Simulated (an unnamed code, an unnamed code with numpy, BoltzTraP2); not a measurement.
# Carriers in KCuCl2 (invented, CuAu-ordered zincblende type), part 2 of 2

How do electrons and holes move in KCuCl2 (invented, CuAu-ordered zincblende type)? Find the band edges, their curvature and the transport coefficients against doping.

unnamed code; DFT PBEsol, scalar-relativistic, plane waves, PAW.

So far. Step 6 (Band mesh and path): The path shows an indirect gap of 1.30 eV (valence top between M and Γ, conduction bottom at Γ). The least direct gap is 1.35 eV. Step 9 (Curvature at the band edges): The refined gap is 1.294 eV, 25 meV under the value on the ground-state mesh, which misses an extremum.

## Step 10: Transport from the interpolated bands

Boltzmann transport with one relaxation time: doping only moves the chemical potential, and τ drops out of the Seebeck and Hall coefficients.

This step: DFT PBEsol, scalar-relativistic, plane waves, PAW (unnamed code with numpy post-processing).

This step gave:

```yaml
hole_density_of_states_mass_at_300_k: 16.6 m_e, all valleys
electron_density_of_states_mass_at_300_k: 0.411 m_e, all valleys; rough where light
gap_used: 1.294 eV
```

Rigid bands, constant relaxation time; rows that the mesh does not resolve are left out; y agrees with x. Transport, by row, the first 40 of 48 rows:

| T (K) | doping (cm^-3, + holes) | mu - E_VBM (eV) | S x (uV/K) | S z (uV/K) | sigma/tau x (1/(Ω m s)) | sigma/tau z (1/(Ω m s)) | kappa_e/tau x (W/(m K s)) | kappa_e/tau z (W/(m K s)) | S² sigma/tau x (W/(m K² s)) | S² sigma/tau z (W/(m K² s)) | R_H, B along z (cm³/C) | Lorenz number (1e-8 V²/K²) | conductivity mass (m_e) | minority/majority carriers | mean S with tau ~ 1/DOS (uV/K) |
| --- | --- | --- | --- | --- | --- | --- | --- | --- | --- | --- | --- | --- | --- | --- | --- |
| 300 | -1.00e21 | 2.015 | -14.8 | -13.4 | 4.74e19 | 4.36e19 | 3.46e14 | 3.19e14 | 1.03e10 | 7.80e9 | -0.00611 | 2.43 | 0.61 | 2.40e-34 | -3.9 |
| 300 | -3.00e20 | 1.651 | -29.7 | -31.1 | 1.72e19 | 1.60e19 | 1.24e14 | 1.15e14 | 1.51e10 | 1.55e10 | -0.0207 | 2.4 | 0.502 | 1.00e-27 | -15.5 |
| 300 | -1.00e20 | 1.472 | -58.6 | -59.6 | 6.33e18 | 5.68e18 | 4.36e13 | 3.94e13 | 2.17e10 | 2.02e10 | -0.0624 | 2.3 | 0.461 | 3.10e-24 | -36 |
| 300 | -3.00e19 | 1.37 | -115.9 | -115.5 | 2.01e18 | 1.79e18 | 1.26e13 | 1.14e13 | 2.70e10 | 2.39e10 | -0.208 | 2.1 | 0.437 | 5.40e-22 | -79.5 |
| 300 | -1.00e19 | 1.318 | -191.1 | -189.9 | 6.84e17 | 6.14e17 | 4.00e12 | 3.61e12 | 2.50e10 | 2.22e10 | -0.624 | 1.95 | 0.427 | 1.20e-20 | -145.2 |
| 300 | -3.00e18 | 1.278 | -286.8 | -285.5 | 2.07e17 | 1.86e17 | 1.17e12 | 1.05e12 | 1.70e10 | 1.52e10 | -2.08 | 1.88 | 0.423 | 2.00e-19 | -236.2 |
| 300 | -1.00e18 | 1.246 | -379 | -377.8 | 6.91e16 | 6.24e16 | 3.86e11 | 3.47e11 | 9.92e9 | 8.90e9 | -6.24 | 1.86 | 0.421 | 2.00e-18 | -326.9 |
| 300 | -1.00e17 | 1.186 | -576.3 | -575.1 | 6.92e15 | 6.25e15 | 3.84e10 | 3.45e10 | 2.30e9 | 2.07e9 | -62.4 | 1.85 | 0.421 | 2.00e-16 | -523.5 |
| 300 | 1.00e17 | 0.2518 | 1000 | 962.2 | 6.17e14 | 2.36e13 | 2.34e9 | 47600000 | 6.18e8 | 21900000 | 12.8 | 1.25 | 6.72 | 2.10e-16 | 1003 |
| 300 | 1.00e18 | 0.1922 | 801.8 | 763.8 | 6.17e15 | 2.36e14 | 2.34e10 | 4.75e8 | 3.97e9 | 1.38e8 | 1.28 | 1.25 | 6.72 | 2.10e-18 | 804.3 |
| 300 | 3.00e18 | 0.1638 | 707.1 | 669.1 | 1.85e16 | 7.08e14 | 7.01e10 | 1.43e9 | 9.26e9 | 3.17e8 | 0.426 | 1.25 | 6.72 | 2.30e-19 | 709.6 |
| 300 | 1.00e19 | 0.1327 | 603.3 | 565.3 | 6.17e16 | 2.36e15 | 2.34e11 | 4.75e9 | 2.25e10 | 7.53e8 | 0.127 | 1.25 | 6.72 | 2.10e-20 | 605.9 |
| 300 | 3.00e19 | 0.1041 | 508.7 | 470.6 | 1.85e17 | 7.05e15 | 7.02e11 | 1.42e10 | 4.78e10 | 1.56e9 | 0.0416 | 1.25 | 6.73 | 2.30e-21 | 511.4 |
| 300 | 1.00e20 | 0.0726 | 405 | 366.8 | 6.13e17 | 2.32e16 | 2.34e12 | 4.73e10 | 1.01e11 | 3.13e9 | 0.0117 | 1.26 | 6.77 | 2.00e-22 | 408.2 |
| 300 | 3.00e20 | 0.043 | 310.6 | 271.9 | 1.81e18 | 6.76e16 | 7.09e12 | 1.40e11 | 1.75e11 | 4.99e9 | 0.00315 | 1.29 | 6.86 | 2.10e-23 | 314.9 |
| 300 | 1.00e21 | 0.0074 | 208 | 166.9 | 5.77e18 | 2.03e17 | 2.43e13 | 4.50e11 | 2.50e11 | 5.64e9 | 1.37e-4 | 1.39 | 7.19 | 1.60e-24 | 215.8 |
| 600 | -1.00e21 | 2.011 | -29.4 | -27.7 | 4.72e19 | 4.34e19 | 6.79e14 | 6.29e14 | 4.08e10 | 3.34e10 | -0.00612 | 2.4 | 0.613 | 4.70e-17 | -8.4 |
| 600 | -3.00e20 | 1.644 | -58.6 | -60.4 | 1.70e19 | 1.59e19 | 2.34e14 | 2.16e14 | 5.84e10 | 5.80e10 | -0.0207 | 2.28 | 0.508 | 1.90e-13 | -31.8 |
| 600 | -1.00e20 | 1.46 | -109.1 | -111.3 | 6.20e18 | 5.61e18 | 7.83e13 | 7.19e13 | 7.38e10 | 6.95e10 | -0.0624 | 2.11 | 0.469 | 2.00e-11 | -72.8 |
| 600 | -3.00e19 | 1.343 | -189.4 | -190.6 | 1.94e18 | 1.74e18 | 2.27e13 | 2.08e13 | 6.96e10 | 6.33e10 | -0.208 | 1.96 | 0.451 | 6.50e-10 | -143.6 |
| 600 | -1.00e19 | 1.268 | -276 | -276.6 | 6.57e17 | 5.90e17 | 7.39e12 | 6.77e12 | 5.00e10 | 4.51e10 | -0.625 | 1.89 | 0.444 | 8.10e-9 | -225.7 |
| 600 | -3.00e18 | 1.2 | -376.7 | -377.1 | 1.98e17 | 1.78e17 | 2.20e12 | 2.01e12 | 2.81e10 | 2.53e10 | -2.08 | 1.86 | 0.442 | 1.00e-7 | -324.6 |
| 600 | -1.00e18 | 1.141 | -470.5 | -470.9 | 6.61e16 | 5.94e16 | 7.30e11 | 6.68e11 | 1.46e10 | 1.32e10 | -6.25 | 1.85 | 0.441 | 9.50e-7 | -417.8 |
| 600 | -1.00e17 | 1.022 | -668.5 | -668.9 | 6.62e15 | 5.95e15 | 7.31e10 | 6.68e10 | 2.96e9 | 2.66e9 | -62.5 | 1.85 | 0.441 | 9.60e-5 | -615.6 |
| 600 | 1.00e17 | 0.5433 | 1064 | 901.1 | 5.17e14 | 1.37e13 | 7.00e9 | 2.07e9 | 5.85e8 | 11100000 | -11.5 | 2.55 | 8.06 | 9.60e-5 | 637.4 |
| 600 | 1.00e18 | 0.4242 | 868.3 | 804.7 | 5.17e15 | 1.31e14 | 4.56e10 | 8.04e8 | 3.90e9 | 85100000 | -1.05 | 1.47 | 8.08 | 9.60e-7 | 881.5 |
| 600 | 3.00e18 | 0.3674 | 773.6 | 711 | 1.55e16 | 3.94e14 | 1.36e11 | 1.85e9 | 9.28e9 | 1.99e8 | -0.351 | 1.46 | 8.08 | 1.10e-7 | 791.6 |
| 600 | 1.00e19 | 0.3051 | 669.9 | 607.3 | 5.17e16 | 1.31e15 | 4.54e11 | 5.96e9 | 2.32e10 | 4.84e8 | -0.106 | 1.46 | 8.08 | 9.60e-9 | 688.4 |
| 600 | 3.00e19 | 0.2482 | 575.2 | 512.6 | 1.55e17 | 3.93e15 | 1.36e12 | 1.78e10 | 5.13e10 | 1.03e9 | -0.0355 | 1.46 | 8.08 | 1.10e-9 | 593.9 |
| 600 | 1.00e20 | 0.1855 | 471.6 | 408.7 | 5.16e17 | 1.30e16 | 4.55e12 | 5.96e10 | 1.15e11 | 2.17e9 | -0.0109 | 1.46 | 8.1 | 9.50e-11 | 490.3 |
| 600 | 3.00e20 | 0.1274 | 377.2 | 313.6 | 1.54e18 | 3.82e16 | 1.37e13 | 1.80e11 | 2.19e11 | 3.76e9 | -0.00391 | 1.48 | 8.14 | 1.00e-11 | 396.1 |
| 600 | 1.00e21 | 0.0603 | 274.4 | 208.2 | 5.05e18 | 1.19e17 | 4.66e13 | 6.16e11 | 3.80e11 | 5.14e9 | -0.00143 | 1.53 | 8.27 | 8.50e-13 | 294.1 |
| 900 | -1.00e21 | 2.003 | -43.9 | -42.5 | 4.68e19 | 4.31e19 | 9.87e14 | 9.17e14 | 9.01e10 | 7.77e10 | -0.00613 | 2.35 | 0.619 | 3.30e-11 | -13.9 |
| 900 | -3.00e20 | 1.632 | -85.7 | -87.2 | 1.67e19 | 1.56e19 | 3.28e14 | 3.02e14 | 1.23e11 | 1.19e11 | -0.0208 | 2.17 | 0.517 | 1.30e-8 | -49.1 |
| 900 | -1.00e20 | 1.437 | -149.3 | -151.9 | 6.03e18 | 5.50e18 | 1.08e14 | 9.98e13 | 1.34e11 | 1.27e11 | -0.0625 | 2 | 0.481 | 4.90e-7 | -105.3 |
| 900 | -3.00e19 | 1.298 | -238.7 | -240.9 | 1.87e18 | 1.70e18 | 3.18e13 | 2.93e13 | 1.07e11 | 9.84e10 | -0.209 | 1.9 | 0.466 | 9.70e-6 | -188.8 |
| 900 | -1.00e19 | 1.2 | -328.7 | -330.7 | 6.32e17 | 5.71e17 | 1.05e13 | 9.68e12 | 6.82e10 | 6.24e10 | -0.626 | 1.86 | 0.461 | 1.00e-4 | -276.5 |
| 900 | -3.00e18 | 1.101 | -430.5 | -432.5 | 1.90e17 | 1.72e17 | 3.19e12 | 2.90e12 | 3.53e10 | 3.22e10 | -2.08 | 1.86 | 0.459 | 0.0012 | -377.5 |
| 900 | -1.00e18 | 1.016 | -522.4 | -525.8 | 6.42e16 | 5.80e16 | 1.22e12 | 9.77e11 | 1.75e10 | 1.60e10 | -6.18 | 2.04 | 0.458 | 0.011 | -470.5 |
| 900 | -1.00e17 | 0.8757 | -622.8 | -679.2 | 1.10e16 | 9.64e15 | 1.15e12 | 1.79e11 | 4.27e9 | 4.45e9 | -35.1 | 8.7 | - | 0.4 | -624.5 |

Mean of the diagonal. Seebeck coefficient against p-type doping:

| p-type doping (cm^-3) | 300 K (μV/K) | 600 K (μV/K) | 900 K (μV/K) |
| --- | --- | --- | --- |
| 1.0e17 | 988 | 1009 | -558 |
| 1.0e18 | 789 | 847 | 222 |
| 3.0e18 | 694 | 753 | 515 |
| 1.0e19 | 591 | 649 | 646 |
| 3.0e19 | 496 | 554 | 586 |
| 1.0e20 | 392 | 451 | 486 |
| 3.0e20 | 298 | 356 | 392 |
| 1.0e21 | 194 | 252 | 289 |

The density of states has structure finer than the step of the table below, so its rows give means over 0.1 eV, whole bins alone (the curve runs from -1.5 to 2.78 eV). Peaks (eV: height): -1.12: 23.3, -1.00: 17.5, -0.94: 20.2, -0.76: 8.94, -0.56: 13.1, -0.10: 10.2.

Table of density of states by energy, zero at the valence-band maximum; means over each step:

| energy (eV) | density of states (states/eV/cell) |
| --- | --- |
| -1.3 | 0 |
| -1.2 | 0.970 |
| -1.1 | 15.7 |
| -1.0 | 14.4 |
| -0.9 | 12.9 |
| -0.8 | 5.34 |
| -0.7 | 5.90 |
| -0.6 | 7.49 |
| -0.5 | 7.90 |
| -0.4 | 6.08 |
| -0.3 | 5.69 |
| -0.2 | 5.77 |
| -0.1 | 7.75 |
| 0.0 | 4.06 |
| 0.1 | 0 |
| 0.2 | 0 |
| 0.3 | 0 |
| 0.4 | 0 |
| 0.5 | 0 |
| 0.6 | 0 |
| 0.7 | 0 |
| 0.8 | 0 |
| 0.9 | 0 |
| 1.0 | 0 |
| 1.1 | 0 |
| 1.2 | 0 |
| 1.3 | 0.0174 |
| 1.4 | 0.0680 |
| 1.5 | 0.103 |
| 1.6 | 0.133 |
| 1.7 | 0.165 |
| 1.8 | 0.199 |
| 1.9 | 0.229 |
| 2.0 | 0.265 |
| 2.1 | 0.312 |
| 2.2 | 0.347 |
| 2.3 | 0.394 |
| 2.4 | 0.436 |
| 2.5 | 0.489 |
| 2.6 | 0.566 |
| 2.7 | 0.673 |

The hot, lightly doped rows show conduction by both carriers. Its onset is set by the gap, which a semilocal level does not get right.

Settings: bands on 14×14×10 points, 1389 star functions (5 a point), sums on 81×81×55; no shift of the gap.

The thermal density-of-states mass of electrons, 0.41 mₑ, agrees with 0.41 mₑ from the curvature and the valley count.

## Step 11: The same bands in BoltzTraP2

BoltzTraP2 reads the same dense bands, as an independent check.

This step: DFT PBEsol, scalar-relativistic, plane waves, PAW; rigid bands, constant relaxation time (BoltzTraP2 26.3.1).

Started as:

```sh
> btp2 -vv -n 2 interpolate -m 5 -e -0.1 -E 0.1 boltztrap.boltztrap
> btp2 -vv -n 2 integrate interpolation.bt2 200:900:200
```

Elapsed: 5.8 s, on 2 threads of Intel Xeon Platinum 8488C (Sapphire Rapids), shared host; peak memory 0.65 GiB; 6.2 s of CPU time.

Resolved: 1.6 or more steps of the interpolation mesh to the thermal or Fermi wavevector, and some 400 points in the thermal shell; interpolated between the rows of .condtens and .halltens to the stated doping; y agrees with x. Transport, by row, the first 40 of 48 rows:

| T (K) | doping (cm^-3, + holes) | mu - E_VBM (eV) | S x (uV/K) | S z (uV/K) | sigma/tau x (1/(Ω m s)) | sigma/tau z (1/(Ω m s)) | kappa_e/tau x (W/(m K s)) | kappa_e/tau z (W/(m K s)) | R_H xyz, B along z (cm³/C) | resolved by the mesh |
| --- | --- | --- | --- | --- | --- | --- | --- | --- | --- | --- |
| 200 | -1.00e21 | 2.017 | -7.9 | -25 | 4.72e19 | 4.32e19 | 2.31e14 | 2.13e14 | -0.00599 | no |
| 200 | -3.00e20 | 1.651 | -31.3 | -11 | 1.82e19 | 1.70e19 | 7.79e13 | 7.47e13 | -0.0197 | no |
| 200 | -1.00e20 | 1.474 | -34.2 | -42.5 | 6.33e18 | 5.57e18 | 3.02e13 | 2.69e13 | -0.0625 | no |
| 200 | -3.00e19 | 1.376 | -82.3 | -80.8 | 2.06e18 | 1.79e18 | 8.87e12 | 8.41e12 | -0.204 | no |
| 200 | -1.00e19 | 1.327 | -145.6 | -143.5 | 6.41e17 | 6.02e17 | 3.03e12 | 2.62e12 | -0.673 | no |
| 200 | -1.00e18 | 1.273 | -320.8 | -309.7 | 7.01e16 | 6.74e16 | 2.50e11 | 2.61e11 | -6.24 | no |
| 200 | 1.00e18 | 0.1193 | 764.5 | 735.4 | 7.17e15 | 3.18e14 | 1.72e10 | 5.79e8 | 3.12 | yes |
| 200 | 1.00e19 | 0.0796 | 566.2 | 537.1 | 7.16e16 | 3.18e15 | 1.73e11 | 5.79e9 | 0.311 | yes |
| 200 | 3.00e19 | 0.0605 | 471.6 | 442.6 | 2.14e17 | 9.48e15 | 5.19e11 | 1.73e10 | 0.103 | yes |
| 200 | 1.00e20 | 0.0394 | 368.1 | 339.3 | 7.09e17 | 3.11e16 | 1.74e12 | 5.74e10 | 0.03 | yes |
| 200 | 3.00e20 | 0.0192 | 274 | 245.8 | 2.08e18 | 8.89e16 | 5.24e12 | 1.69e11 | 0.00918 | yes |
| 200 | 1.00e21 | -0.006 | 172.4 | 145 | 6.44e18 | 2.56e17 | 1.79e13 | 5.30e11 | 0.0018 | yes |
| 400 | -1.00e21 | 2.014 | -18.9 | -21.1 | 4.73e19 | 4.35e19 | 4.63e14 | 4.23e14 | -0.0061 | yes |
| 400 | -3.00e20 | 1.648 | -39.6 | -38.6 | 1.73e19 | 1.61e19 | 1.59e14 | 1.48e14 | -0.0206 | no |
| 400 | -1.00e20 | 1.469 | -75.1 | -78.4 | 6.30e18 | 5.64e18 | 5.69e13 | 5.13e13 | -0.0624 | no |
| 400 | -3.00e19 | 1.363 | -146.8 | -145.7 | 2.00e18 | 1.78e18 | 1.59e13 | 1.46e13 | -0.207 | no |
| 400 | -1.00e19 | 1.304 | -227.7 | -224.4 | 6.65e17 | 6.02e17 | 5.21e12 | 4.79e12 | -0.633 | no |
| 400 | -1.00e18 | 1.214 | -417.5 | -412.7 | 6.70e16 | 6.15e16 | 5.13e11 | 4.77e11 | -6.34 | no |
| 400 | 1.00e18 | 0.268 | 828.1 | 780.2 | 5.61e15 | 1.86e14 | 3.06e10 | 4.42e8 | 0.0431 | yes |
| 400 | 1.00e19 | 0.1886 | 629.8 | 581.8 | 5.61e16 | 1.86e15 | 3.09e11 | 4.46e9 | 0.00351 | yes |
| 400 | 3.00e19 | 0.1506 | 535.2 | 487.1 | 1.68e17 | 5.56e15 | 9.29e11 | 1.34e10 | 5.70e-4 | yes |
| 400 | 1.00e20 | 0.1086 | 431.6 | 383.2 | 5.58e17 | 1.84e16 | 3.11e12 | 4.46e10 | -4.57e-4 | yes |
| 400 | 3.00e20 | 0.0695 | 337.3 | 287.9 | 1.66e18 | 5.37e16 | 9.39e12 | 1.33e11 | -7.55e-4 | yes |
| 400 | 1.00e21 | 0.0235 | 234.8 | 181.8 | 5.35e18 | 1.64e17 | 3.21e13 | 4.39e11 | -8.55e-4 | yes |
| 600 | -1.00e21 | 2.011 | -29.4 | -28.3 | 4.72e19 | 4.34e19 | 6.80e14 | 6.30e14 | -0.00611 | yes |
| 600 | -3.00e20 | 1.643 | -57.8 | -59.6 | 1.70e19 | 1.58e19 | 2.33e14 | 2.16e14 | -0.0207 | yes |
| 600 | -1.00e20 | 1.459 | -108.8 | -111.5 | 6.22e18 | 5.61e18 | 7.86e13 | 7.18e13 | -0.0622 | no |
| 600 | -3.00e19 | 1.342 | -190.5 | -191 | 1.95e18 | 1.75e18 | 2.25e13 | 2.08e13 | -0.207 | yes |
| 600 | -1.00e19 | 1.268 | -277.5 | -276.7 | 6.55e17 | 5.90e17 | 7.35e12 | 6.82e12 | -0.626 | yes |
| 600 | -1.00e18 | 1.141 | -471.9 | -470.2 | 6.58e16 | 5.95e16 | 7.29e11 | 6.79e11 | -6.28 | yes |
| 600 | 1.00e18 | 0.4243 | 868.3 | 805.4 | 5.15e15 | 1.31e14 | 4.53e10 | 6.47e8 | -1.02 | yes |
| 600 | 1.00e19 | 0.3052 | 670 | 607.5 | 5.15e16 | 1.31e15 | 4.55e11 | 5.94e9 | -0.103 | yes |
| 600 | 3.00e19 | 0.2482 | 575.4 | 512.8 | 1.54e17 | 3.92e15 | 1.37e12 | 1.78e10 | -0.0345 | yes |
| 600 | 1.00e20 | 0.1855 | 471.7 | 408.9 | 5.14e17 | 1.30e16 | 4.56e12 | 5.96e10 | -0.0106 | yes |
| 600 | 3.00e20 | 0.1274 | 377.4 | 313.7 | 1.53e18 | 3.82e16 | 1.38e13 | 1.80e11 | -0.00382 | yes |
| 600 | 1.00e21 | 0.0603 | 274.7 | 208.3 | 5.03e18 | 1.18e17 | 4.67e13 | 6.16e11 | -0.00141 | yes |
| 800 | -1.00e21 | 2.006 | -39.3 | -37.8 | 4.70e19 | 4.33e19 | 8.87e14 | 8.26e14 | -0.00612 | yes |
| 800 | -3.00e20 | 1.636 | -76.3 | -78.3 | 1.68e19 | 1.56e19 | 2.98e14 | 2.75e14 | -0.0208 | yes |
| 800 | -1.00e20 | 1.445 | -136.7 | -139.5 | 6.11e18 | 5.55e18 | 9.86e13 | 9.06e13 | -0.0623 | no |
| 800 | -3.00e19 | 1.314 | -224.5 | -226.2 | 1.90e18 | 1.71e18 | 2.87e13 | 2.65e13 | -0.208 | yes |

Where its mesh resolves the carriers it lies within 2 µV/K of the own sums, in the mean over directions.

## Step 12: Transport again, with the gap or the interpolation changed

Another number of star functions tests whether the interpolation has settled.

This step: DFT PBEsol, scalar-relativistic, plane waves, PAW (unnamed code with numpy post-processing).

Mean of the diagonal. The Seebeck coefficient by n-type doping:

| n-type doping (cm^-3) | 300 K (μV/K) | 600 K (μV/K) | 900 K (μV/K) |
| --- | --- | --- | --- |
| 1.0e17 | -576 | -668 | -642 |
| 1.0e18 | -379 | -470 | -524 |
| 3.0e18 | -286 | -377 | -431 |
| 1.0e19 | -190 | -276 | -329 |
| 3.0e19 | -115 | -190 | -239 |
| 1.0e20 | -58.8 | -110 | -150 |
| 3.0e20 | -30.1 | -59.1 | -86.2 |
| 1.0e21 | -13.8 | -28.7 | -43.3 |

Mean of the diagonal. The Seebeck coefficient by p-type doping:

| p-type doping (cm^-3) | 300 K (μV/K) | 600 K (μV/K) | 900 K (μV/K) |
| --- | --- | --- | --- |
| 1.0e17 | 987 | 1010 | -558 |
| 1.0e18 | 789 | 847 | 222 |
| 3.0e18 | 694 | 753 | 515 |
| 1.0e19 | 591 | 649 | 646 |
| 3.0e19 | 496 | 554 | 586 |
| 1.0e20 | 392 | 451 | 486 |
| 3.0e20 | 298 | 356 | 392 |
| 1.0e21 | 194 | 252 | 289 |

The hot, lightly doped rows show conduction by both carriers. Its onset is set by the gap, which a semilocal level does not get right.

Settings: bands on 14×14×10 points, 591 star functions (2 a point), sums on 60×60×42; no shift of the gap.

For p-type 1e18 cm⁻³ at 900 K the Seebeck coefficient goes from 222 to 222 µV/K.

## Step 13: What came out

```json
{
  "gap": "1.294 eV, indirect",
  "valence-band maximum": "Γ–M at 0.20",
  "conduction-band minimum": "Γ",
  "electron masses (mₑ)": "0.39, 0.39, 0.437",
  "hole masses (mₑ)": "2.04, 3, 11.3",
  "hole valleys": "4",
  "Seebeck coefficient at 300 K, n-type 1e19 cm⁻³ (x, y, z)": "-191, -191, -190 µV/K",
  "Seebeck coefficient at 300 K, p-type 1e19 cm⁻³ (x, y, z)": "603, 603, 565 µV/K"
}
```

**Reading.** KCuCl2 (invented, CuAu-ordered zincblende type) has an indirect gap of 1.29 eV at this level, from Γ–M at 0.20 to Γ, with conductivity masses of 0.40 mₑ (from the curvature) for electrons and 3.3 mₑ for holes. The conduction valley is nearly isotropic. At 1e20 cm⁻³ and 300 K the power factor over τ is larger for holes, by a factor of 3.2; equal relaxation times are assumed, which favours heavy bands. At low doping and high temperature, carriers excited across this gap cut the Seebeck coefficient and raise the Lorenz number. BoltzTraP2 and the finer own interpolation differ by 0 µV/K in the median over 11 shared points, 1 at most. Between 1e17 and 1e18 cm⁻³ the Seebeck coefficient of holes falls by 198 µV/K, the (k/e) ln 10 = 198 µV/K a decade of a non-degenerate gas. At 300 K and 1e18 cm⁻³ the holes give a Lorenz number of 1.25e-8 V²/K², against 1.86e-8 for one parabolic band: bands that are flat along one direction or narrow against kT pull it down (1.49e-8 in two dimensions). Holes this heavy tend to trap themselves as small polarons, for which band transport fails. Semilocal functionals usually give gaps that are too small, and light masses that are too light along with them. The structure was built on a prototype and is not known to exist; its stability against other structures was not tested.

[Launcher and loader lines and one remark on files are left out of these logs.]

[Logs are printed without paths, hosts, clocks, repeated set-up lines and the standing remarks that a program may print on its own settings, such as how far it seeks lower states.]

[Hosts, paths, dates, database ids (printed as entryN), source tags and the programs' standing remarks are cut or masked in the printed files.]
